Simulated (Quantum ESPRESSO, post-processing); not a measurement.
# AlP/GaP(110) interfaces: a series in the in-plane cubic lattice constant, part 10 of 10

Wanted: a table for AlP/GaP(110) interfaces against the in-plane cubic lattice constant, and what can be fitted to it.

Quantum ESPRESSO 7.5; plane-wave DFT, LDA, GBRV ultrasoft pseudopotentials.

So far. Step 19 (Variable-cell relaxation, 5.434 Å):  The last row is no step: it is a fresh SCF in the final cell with a new plane-wave basis, +1 meV from the row before. Step 23 (Relaxing cell and ions, 5.451 Å):  The last row is no step: it is a fresh SCF in the final cell with a new plane-wave basis, -0 meV from the row before.

The structure was built from a prototype and need not be the compound's stable phase.

**25. Relaxing cell and ions, 5.451 Å**

System of this step: GaP, held at a = 5.451 Å in the (110) plane. Symmetry: Imm2, No. 44, orthorhombic system. Conventional cell: a = 3.817 Å, b = 3.854 Å, c = 5.451 Å, α = 90.00°, β = 90.00°, γ = 90.00°. Nearest to Ga lie 4 P at 2.34 to 2.36 Å. Nearest to P lie 4 Ga at 2.34 to 2.36 Å. Farther neighbours are not listed.

m7.relax.in

```
&control
  prefix = 'm7.relax'
  outdir = './out'
  pseudo_dir = './pseudo'
  nstep = 70
  forc_conv_thr = 0.0004
  calculation = 'vc-relax'
/
&system
  ibrav = 0
  nat = 4
  ntyp = 2
  ecutwfc = 48
  ecutrho = 240
  occupations = 'smearing'
  smearing = 'fd'
  degauss = 0.002
/
&electrons
  conv_thr = 1e-09
  mixing_beta = 0.4
  electron_maxstep = 120
/
&ions
/
&cell
  cell_dofree = 'z'
  press_conv_thr = 0.4
/
ATOMIC_SPECIES
  Ga  69.7230  ga_lda_v1.4.uspp.F.UPF
  P   30.9738  p_lda_v1.5.uspp.F.UPF
CELL_PARAMETERS angstrom
  5.45100000000000 0.00000000000000 0.00000000000000
  0.00000000000000 3.85443906424787 0.00000000000000
  0.00000000000000 0.00000000000000 3.81666556141824
ATOMIC_POSITIONS crystal
  Ga  0.000000000000 0.000000000000 0.000000000000
  P   0.250000000000 0.500000000000 0.000000000000
  Ga  0.500000000000 0.500000000000 0.500000000000
  P   0.750000000000 0.000000000000 0.500000000000
K_POINTS automatic
  3 4 4 0 0 0
```

On the command line:

```console
$ OMP_NUM_THREADS=1 mpirun -n 4 pw.x -nk 2 -in m7.relax.in > m7.relax.out
```

The log of the run:

```text
[banner, memory and clock lines left out]
Program PWSCF v.7.5 starts
[...]
Message from routine setup:
[...]
number of electrons       =        48.00
     number of Kohn-Sham states=           29
     kinetic-energy cutoff     =      48.0000  Ry
     charge density cutoff     =     240.0000  Ry
[...]
number of k points=    18  Fermi-Dirac smearing, width (Ry)=  0.0020
[...]
Dense  grid:    33963 G-vectors     FFT dimensions: (  54,  36,  36)
[...]
Starting wfcs are   32 randomized atomic wfcs
[...]
estimated scf accuracy    <      14.06682934 Ry
[...]
estimated scf accuracy    <       1.84413010 Ry
[...]
estimated scf accuracy    <       0.19664935 Ry
[...]
estimated scf accuracy    <       0.00442219 Ry
[...]
estimated scf accuracy    <       0.00067683 Ry
[...]
estimated scf accuracy    <       0.00025543 Ry
[...]
estimated scf accuracy    <       0.00000045 Ry
[...]
estimated scf accuracy    <       0.00000282 Ry
[...]
estimated scf accuracy    <          7.9E-09 Ry
[...]
estimated scf accuracy    <          4.3E-09 Ry
[...]
estimated scf accuracy    <          4.7E-09 Ry
[...]
the Fermi energy is     8.3588 ev
!    total energy              =    -861.18299339 Ry
     estimated scf accuracy    <          1.3E-10 Ry
     smearing contrib. (-TS)   =      -0.00000000 Ry
     internal energy E=F+TS    =    -861.18299339 Ry
[...]
one-electron contribution =    -791.28359049 Ry
     hartree contribution      =     411.91771590 Ry
     xc contribution           =    -107.39915204 Ry
     ewald contribution        =    -374.41796675 Ry
     convergence has been achieved in  12 iterations
[...]
Total force =     0.005511     Total SCF correction =     0.000003
[...]
estimated scf accuracy    <       0.00000076 Ry
[...]
estimated scf accuracy    <       0.00000015 Ry
[...]
estimated scf accuracy    <       0.00000001 Ry
[...]
estimated scf accuracy    <          1.6E-09 Ry
[...]
the Fermi energy is     8.3780 ev
!    total energy              =    -861.18304100 Ry
     estimated scf accuracy    <          8.0E-11 Ry
     smearing contrib. (-TS)   =      -0.00000000 Ry
     internal energy E=F+TS    =    -861.18304100 Ry
[...]
one-electron contribution =    -791.06212133 Ry
     hartree contribution      =     411.82907895 Ry
     xc contribution           =    -107.40152349 Ry
     ewald contribution        =    -374.54847512 Ry
     convergence has been achieved in   5 iterations
[...]
Total force =     0.003853     Total SCF correction =     0.000083
[...]
estimated scf accuracy    <       0.00000078 Ry
[...]
estimated scf accuracy    <       0.00000015 Ry
[...]
estimated scf accuracy    <       0.00000001 Ry
[...]
estimated scf accuracy    <          1.6E-09 Ry
[...]
estimated scf accuracy    <          9.5E-11 Ry
[...]
the Fermi energy is     8.3990 ev
!    total energy              =    -861.18307657 Ry
     estimated scf accuracy    <          4.9E-12 Ry
     smearing contrib. (-TS)   =      -0.00000000 Ry
     internal energy E=F+TS    =    -861.18307657 Ry
[...]
one-electron contribution =    -790.81882320 Ry
     hartree contribution      =     411.73193487 Ry
     xc contribution           =    -107.40416587 Ry
     ewald contribution        =    -374.69202237 Ry
     convergence has been achieved in   6 iterations
[...]
Total force =     0.002503     Total SCF correction =     0.000006
[...]
estimated scf accuracy    <       0.00000166 Ry
[...]
estimated scf accuracy    <       0.00000030 Ry
[...]
estimated scf accuracy    <       0.00000003 Ry
[...]
estimated scf accuracy    <          3.7E-09 Ry
[...]
estimated scf accuracy    <          2.3E-10 Ry
[...]
estimated scf accuracy    <          1.0E-11 Ry
[...]
the Fermi energy is     8.4302 ev
!    total energy              =    -861.18310461 Ry
     estimated scf accuracy    <          1.6E-12 Ry
     smearing contrib. (-TS)   =      -0.00000000 Ry
     internal energy E=F+TS    =    -861.18310461 Ry
[...]
one-electron contribution =    -790.45298549 Ry
     hartree contribution      =     411.58581411 Ry
     xc contribution           =    -107.40813132 Ry
     ewald contribution        =    -374.90780191 Ry
     convergence has been achieved in   7 iterations
[...]
Total force =     0.000624     Total SCF correction =     0.000004
[...]
estimated scf accuracy    <       0.00000042 Ry
[...]
estimated scf accuracy    <       0.00000007 Ry
[...]
estimated scf accuracy    <          6.4E-09 Ry
[...]
estimated scf accuracy    <          1.1E-09 Ry
[...]
estimated scf accuracy    <          6.4E-11 Ry
[...]
the Fermi energy is     8.4463 ev
!    total energy              =    -861.18310794 Ry
     estimated scf accuracy    <          1.9E-12 Ry
     smearing contrib. (-TS)   =      -0.00000000 Ry
     internal energy E=F+TS    =    -861.18310794 Ry
[...]
one-electron contribution =    -790.26290057 Ry
     hartree contribution      =     411.50991025 Ry
     xc contribution           =    -107.41019564 Ry
     ewald contribution        =    -375.01992198 Ry
     convergence has been achieved in   6 iterations
[...]
Total force =     0.000146     Total SCF correction =     0.000001
[...]
number of electrons       =        48.00
     number of Kohn-Sham states=           29
     kinetic-energy cutoff     =      48.0000  Ry
     charge density cutoff     =     240.0000  Ry
[...]
number of k points=    18  Fermi-Dirac smearing, width (Ry)=  0.0020
[...]
Dense  grid:    33779 G-vectors     FFT dimensions: (  54,  36,  36)
[...]
Starting wfcs are   32 randomized atomic wfcs
[...]
estimated scf accuracy    <      15.47391337 Ry
[...]
estimated scf accuracy    <       2.33649792 Ry
[...]
estimated scf accuracy    <       0.26405032 Ry
[...]
estimated scf accuracy    <       0.00299892 Ry
[...]
estimated scf accuracy    <       0.00064999 Ry
[...]
estimated scf accuracy    <       0.00032261 Ry
[...]
estimated scf accuracy    <       0.00000107 Ry
[...]
estimated scf accuracy    <       0.00000291 Ry
[...]
estimated scf accuracy    <       0.00000004 Ry
[...]
estimated scf accuracy    <          6.3E-10 Ry
[...]
estimated scf accuracy    <          2.1E-09 Ry
[...]
estimated scf accuracy    <          1.9E-10 Ry
[...]
the Fermi energy is     8.4266 ev
!    total energy              =    -861.18305866 Ry
     estimated scf accuracy    <          2.3E-12 Ry
     smearing contrib. (-TS)   =      -0.00000000 Ry
     internal energy E=F+TS    =    -861.18305866 Ry
[...]
one-electron contribution =    -790.26290182 Ry
     hartree contribution      =     411.50997081 Ry
     xc contribution           =    -107.41020567 Ry
     ewald contribution        =    -375.01992198 Ry
     convergence has been achieved in  13 iterations
[...]
Total force =     0.000146     Total SCF correction =     0.000002
[...]
```

Wall time 56 s (4 MPI ranks of Arm Neoverse V1, shared host); peak memory 0.35 GiB; 3.8 min of CPU time.

Step by step:

| step | energy less that of the first step (eV) | largest force (eV/Å) | volume (Å³) |
| --- | --- | --- | --- |
| 1 | 0.0000 | 0.0709 | 80.19 |
| 2 | -0.0006 | 0.0495 | 80.11 |
| 3 | -0.0011 | 0.0322 | 80.02 |
| 4 | -0.0015 | 0.0080 | 79.88 |
| 5 | -0.0016 | 0.0019 | 79.81 |
| 6 | -0.0009 | 0.0019 | 79.81 |

| cell as run | before | after | change |
| --- | --- | --- | --- |
| a (Å) | 5.451 | 5.451 | +0.0 % |
| b (Å) | 3.854 | 3.854 | -0.0 % |
| c (Å) | 3.817 | 3.798 | -0.5 % |
| volume (Å³/atom) | 20.05 | 19.95 | -0.5 % |

Final coordinates:

```cif
data_structure
_symmetry_space_group_name_H-M 'P 1'
_symmetry_Int_Tables_number 1
_cell_length_a 5.4510
_cell_length_b 3.8544
_cell_length_c 3.7984
_cell_angle_alpha 90.000
_cell_angle_beta 90.000
_cell_angle_gamma 90.000
_cell_volume 79.81
loop_
_atom_site_label
_atom_site_type_symbol
_atom_site_fract_x
_atom_site_fract_y
_atom_site_fract_z
_atom_site_occupancy
Ga1 Ga 0.00101 0.00000 0.00000 1
P2 P 0.24899 0.50000 0.00000 1
Ga3 Ga 0.50101 0.50000 0.50000 1
P4 P 0.74899 0.00000 0.50000 1
```

 The last row is no step: it is a fresh SCF in the final cell with a new plane-wave basis, +1 meV from the row before.

Read from the output:

| Item | Value |
| --- | --- |
| free energy | -11716.9924 eV |
| Fermi energy | 8.427 eV |

**26. Self-consistent run, 5.451 Å**

m7.bulk.in

```
&control
  prefix = 'm7.bulk'
  outdir = './out'
  pseudo_dir = './pseudo'
  calculation = 'scf'
  tprnfor = .true.
/
&system
  ibrav = 0
  nat = 4
  ntyp = 2
  ecutwfc = 40
  ecutrho = 200
  occupations = 'smearing'
  smearing = 'fd'
  degauss = 0.002
  nbnd = 28
/
&electrons
  conv_thr = 1e-09
  mixing_beta = 0.4
  electron_maxstep = 120
/
ATOMIC_SPECIES
  Ga  69.7230  ga_lda_v1.4.uspp.F.UPF
  P   30.9738  p_lda_v1.5.uspp.F.UPF
CELL_PARAMETERS angstrom
  5.45100000000000 0.00000000000000 0.00000000000000
  0.00000000000000 3.85443906400000 0.00000000000000
  0.00000000000000 0.00000000000000 3.79843847300000
ATOMIC_POSITIONS crystal
  Ga  0.001011848300 0.000000000000 0.000000000000
  P   0.248988178200 0.500000000000 0.000000000000
  Ga  0.501011798500 0.500000000000 0.500000000000
  P   0.748988175000 0.000000000000 0.500000000000
K_POINTS automatic
  6 8 8 0 0 0
```

On the command line:

```console
$ OMP_NUM_THREADS=1 mpirun -n 4 pw.x -nk 4 -in m7.bulk.in > m7.bulk.out
```

The log of the run:

```text
[banner, memory and clock lines left out]
Program PWSCF v.7.5 starts
[...]
Message from routine setup:
[...]
number of electrons       =        48.00
     number of Kohn-Sham states=           28
     kinetic-energy cutoff     =      40.0000  Ry
     charge density cutoff     =     200.0000  Ry
[...]
number of k points=   100  Fermi-Dirac smearing, width (Ry)=  0.0020
[...]
Dense  grid:    25715 G-vectors     FFT dimensions: (  48,  36,  36)
[...]
Starting wfcs are   32 randomized atomic wfcs
[...]
estimated scf accuracy    <      14.20871128 Ry
[...]
estimated scf accuracy    <       1.89452356 Ry
[...]
estimated scf accuracy    <       0.20458651 Ry
[...]
estimated scf accuracy    <       0.00813504 Ry
[...]
estimated scf accuracy    <       0.00019678 Ry
[...]
estimated scf accuracy    <       0.00016697 Ry
[...]
estimated scf accuracy    <       0.00002206 Ry
[...]
estimated scf accuracy    <       0.00000248 Ry
[...]
estimated scf accuracy    <       0.00000004 Ry
[...]
estimated scf accuracy    <          6.9E-09 Ry
[...]
the Fermi energy is     8.4029 ev
!    total energy              =    -861.18607192 Ry
     estimated scf accuracy    <          8.5E-10 Ry
     smearing contrib. (-TS)   =      -0.00000000 Ry
     internal energy E=F+TS    =    -861.18607192 Ry
[...]
one-electron contribution =    -790.26814831 Ry
     hartree contribution      =     411.50856771 Ry
     xc contribution           =    -107.40656933 Ry
     ewald contribution        =    -375.01992200 Ry
     convergence has been achieved in  11 iterations
[...]
Total force =     0.000223     Total SCF correction =     0.000020
[...]
```

Wall time 39 s (4 MPI ranks); peak memory 0.4 GiB; 2.6 min of CPU time.

This step gave:

| Item | Value |
| --- | --- |
| free energy | -11717.0334 eV |
| Fermi energy | 8.403 eV |
| valence top, on the run's zero | 7.745 eV |
| conduction bottom, on the run's zero | 9.109 eV |
| gap by band count | 1.365 eV |

**27. SCF with pw.x, 5.451 Å**

System of this step: AlP/GaP(110) superlattice, 6 + 6 layers, a = 5.451 Å in the plane. The cell holds 24 atoms: 6 Al, 12 P and 6 Ga. Cell: a = 5.451 Å, b = 3.854 Å, c = 22.926 Å, α = 90.0°, β = 90.0°, γ = 90.0°. The structure's axis is c.

m7.scf.in

```
&control
  prefix = 'm7.scf'
  outdir = './out'
  pseudo_dir = './pseudo'
  calculation = 'scf'
  tprnfor = .true.
/
&system
  ibrav = 0
  nat = 24
  ntyp = 3
  ecutwfc = 40
  ecutrho = 200
  occupations = 'smearing'
  smearing = 'fd'
  degauss = 0.002
/
&electrons
  conv_thr = 1e-08
  mixing_beta = 0.4
  electron_maxstep = 160
  mixing_mode = 'TF'
  mixing_ndim = 12
/
ATOMIC_SPECIES
  Al  26.9815  al_lda_v1.uspp.F.UPF
  P   30.9738  p_lda_v1.5.uspp.F.UPF
  Ga  69.7230  ga_lda_v1.4.uspp.F.UPF
CELL_PARAMETERS angstrom
  5.45100000000000 0.00000000000000 0.00000000000000
  0.00000000000000 3.85443906400000 0.00000000000000
  0.00000000000000 0.00000000000000 22.92568102800000
ATOMIC_POSITIONS crystal
  Al  0.000256061100 0.000000000000 0.000000000000
  P   0.249743942000 0.500000000000 0.000000000000
  Al  0.500256061600 0.500000000000 0.083824231836
  P   0.749743935300 0.000000000000 0.083824231836
  Al  0.000256061100 0.000000000000 0.167648463673
  P   0.249743942000 0.500000000000 0.167648463673
  Al  0.500256061600 0.500000000000 0.251472695509
  P   0.749743935300 0.000000000000 0.251472695509
  Al  0.000256061100 0.000000000000 0.335296927346
  P   0.249743942000 0.500000000000 0.335296927346
  Al  0.500256061600 0.500000000000 0.419121159182
  P   0.749743935300 0.000000000000 0.419121159182
  Ga  0.001011848300 0.000000000000 0.502945391019
  P   0.248988178200 0.500000000000 0.502945391019
  Ga  0.501011798500 0.500000000000 0.585787825849
  P   0.748988175000 0.000000000000 0.585787825849
  Ga  0.001011848300 0.000000000000 0.668630260679
  P   0.248988178200 0.500000000000 0.668630260679
  Ga  0.501011798500 0.500000000000 0.751472695509
  P   0.748988175000 0.000000000000 0.751472695509
  Ga  0.001011848300 0.000000000000 0.834315130340
  P   0.248988178200 0.500000000000 0.834315130340
  Ga  0.501011798500 0.500000000000 0.917157565170
  P   0.748988175000 0.000000000000 0.917157565170
K_POINTS automatic
  4 6 1 0 0 0
```

On the command line:

```console
$ OMP_NUM_THREADS=1 mpirun -n 4 pw.x -nk 2 -in m7.scf.in > m7.scf.out
```

The log of the run:

```text
[banner, memory and clock lines left out]
Program PWSCF v.7.5 starts
[...]
Message from routine setup:
[...]
number of electrons       =       192.00
     number of Kohn-Sham states=          115
     kinetic-energy cutoff     =      40.0000  Ry
     charge density cutoff     =     200.0000  Ry
[...]
number of k points=    12  Fermi-Dirac smearing, width (Ry)=  0.0020
[...]
Dense  grid:   155413 G-vectors     FFT dimensions: (  48,  36, 200)
[...]
Starting wfcs are  144 randomized atomic wfcs
[...]
negative rho (up, down):  2.555E-06 0.000E+00
[...]
estimated scf accuracy    <    1872.83445992 Ry
[...]
negative rho (up, down):  4.246E-01 0.000E+00
[...]
estimated scf accuracy    <    1192.03616069 Ry
[...]
negative rho (up, down):  1.325E-01 0.000E+00
[...]
estimated scf accuracy    <      17.41049450 Ry
[...]
negative rho (up, down):  1.633E-03 0.000E+00
[...]
estimated scf accuracy    <       6.88779614 Ry
[...]
negative rho (up, down):  2.010E-03 0.000E+00
[...]
estimated scf accuracy    <      29.06300081 Ry
[...]
negative rho (up, down):  3.563E-03 0.000E+00
[...]
estimated scf accuracy    <      19.13588664 Ry
[...]
negative rho (up, down):  2.569E-02 0.000E+00
[...]
estimated scf accuracy    <       1.66262817 Ry
[...]
negative rho (up, down):  1.228E-02 0.000E+00
[...]
estimated scf accuracy    <       0.51625956 Ry
[...]
negative rho (up, down):  5.845E-04 0.000E+00
[...]
estimated scf accuracy    <       0.42962526 Ry
[...]
estimated scf accuracy    <       0.26482684 Ry
[...]
estimated scf accuracy    <       0.14451402 Ry
[...]
estimated scf accuracy    <       0.09228794 Ry
[...]
estimated scf accuracy    <       0.04713258 Ry
[...]
estimated scf accuracy    <       0.02354816 Ry
[...]
estimated scf accuracy    <       0.00862962 Ry
[...]
estimated scf accuracy    <       0.00341451 Ry
[...]
estimated scf accuracy    <       0.00080873 Ry
[...]
estimated scf accuracy    <       0.00000598 Ry
[...]
estimated scf accuracy    <       0.00000153 Ry
[...]
estimated scf accuracy    <       0.00000118 Ry
[...]
estimated scf accuracy    <       0.00000046 Ry
[...]
estimated scf accuracy    <       0.00000011 Ry
[...]
estimated scf accuracy    <       0.00000004 Ry
[...]
estimated scf accuracy    <       0.00000003 Ry
[...]
estimated scf accuracy    <       0.00000002 Ry
[...]
the Fermi energy is     7.0304 ev
!    total energy              =   -2717.31261270 Ry
     estimated scf accuracy    <          9.4E-09 Ry
     smearing contrib. (-TS)   =      -0.00000000 Ry
     internal energy E=F+TS    =   -2717.31261270 Ry
[...]
one-electron contribution =   -5296.49486589 Ry
     hartree contribution      =    2714.89108984 Ry
     xc contribution           =    -383.32679625 Ry
     ewald contribution        =     247.61795959 Ry
     convergence has been achieved in  26 iterations
[...]
Total force =     0.007438     Total SCF correction =     0.000504
[...]
```

Run time: 8 min. Hardware: 4 MPI ranks; peak memory 1.4 GiB.

Read from the output:

| Property | Result |
| --- | --- |
| free energy | -36970.9215 eV |
| Fermi energy | 7.030 eV |

**28. The line-up**

Read from the output:

```
mean potential in the stack, first crystal                       : 2.121 eV
valence top over the bulk's mean potential, first crystal        : 3.928 eV
conduction bottom over the bulk's mean potential, first crystal  : 5.339 eV
slope of the running mean in the stack, first crystal            : 6.99e-4 eV/Å
period along the stack, first crystal                            : 3.843 Å
mean potential in the stack, second crystal                      : 1.886 eV
valence top over the bulk's mean potential, second crystal       : 4.711 eV
conduction bottom over the bulk's mean potential, second crystal : 6.076 eV
slope of the running mean in the stack, second crystal           : -6.40e-4 eV/Å
period along the stack, second crystal                           : 3.798 Å
```

**29. The series side by side**

The series in one table:

| the in-plane cubic lattice constant | valence offset (eV) | conduction offset (eV) | gap of the second crystal on the mesh (eV) | period of the second crystal (Å) |
| --- | --- | --- | --- | --- |
| 5.332 Å | 0.4536 | 0.5349 | 1.197 | 3.845 |
| 5.349 Å | 0.453 | 0.5359 | 1.258 | 3.837 |
| 5.366 Å | 0.4552 | 0.5326 | 1.307 | 3.831 |
| 5.383 Å | 0.4578 | 0.5301 | 1.353 | 3.823 |
| 5.4 Å | 0.4607 | 0.5231 | 1.393 | 3.817 |
| 5.417 Å | 0.4974 | 0.5173 | 1.391 | 3.81 |
| 5.434 Å | 0.5362 | 0.5071 | 1.382 | 3.805 |
| 5.451 Å | 0.5481 | 0.5017 | 1.365 | 3.798 |

**30. A check by hand**

For the member at 5.451: valence offset = (4.711 + 1.886) − (3.928 + 2.121) = 0.548 eV, each valence top over its crystal's mean potential plus that mean in the stack.

A least-squares line through the valence offset has a slope of 0.845 eV per unit of the series and misses single members by up to 0.029 eV.

**31. What came out**

| Property | Result |
| --- | --- |
| valence offset, at 5.332 Å and at 5.451 Å | 0.45, 0.55 eV |
| conduction offset, at 5.332 Å and at 5.451 Å | 0.53, 0.50 eV |
| gap of the second crystal on the mesh, at 5.332 Å and at 5.451 Å | 1.20, 1.36 eV |
| period of the second crystal, at 5.332 Å and at 5.451 Å | 3.85, 3.80 Å |

The series holds 8 members (LDA, GBRV ultrasoft). From 5.332 Å to 5.451 Å the valence offset rises from 0.45 to 0.55 eV. From 5.332 Å to 5.451 Å the conduction offset goes from 0.53 to 0.50 eV by way of 0.54 at 5.349 Å. From 5.332 Å to 5.451 Å the gap of the second crystal on the mesh goes from 1.20 to 1.36 eV by way of 1.39 at 5.4 Å. From 5.332 Å to 5.451 Å the period of the second crystal falls from 3.85 to 3.80 Å. Interfaces are abrupt and unrelaxed; gaps of this level are too small; no spin-orbit coupling; edges are those of the mesh; strain splits the edges.

[Logs are printed without paths, hosts, clocks, repeated set-up lines and the standing remarks that a program may print on its own settings, such as how far it seeks lower states.]

[Hosts, paths, dates, database ids (printed as entryN), source tags and the programs' standing remarks are cut or masked in the printed files.]

[Maps of the electrostatic potential energy from the unnamed code leave out the sawtooth potential of an applied field or a dipole correction, so their vacuum need not be flat; planar profiles and work functions include it.]
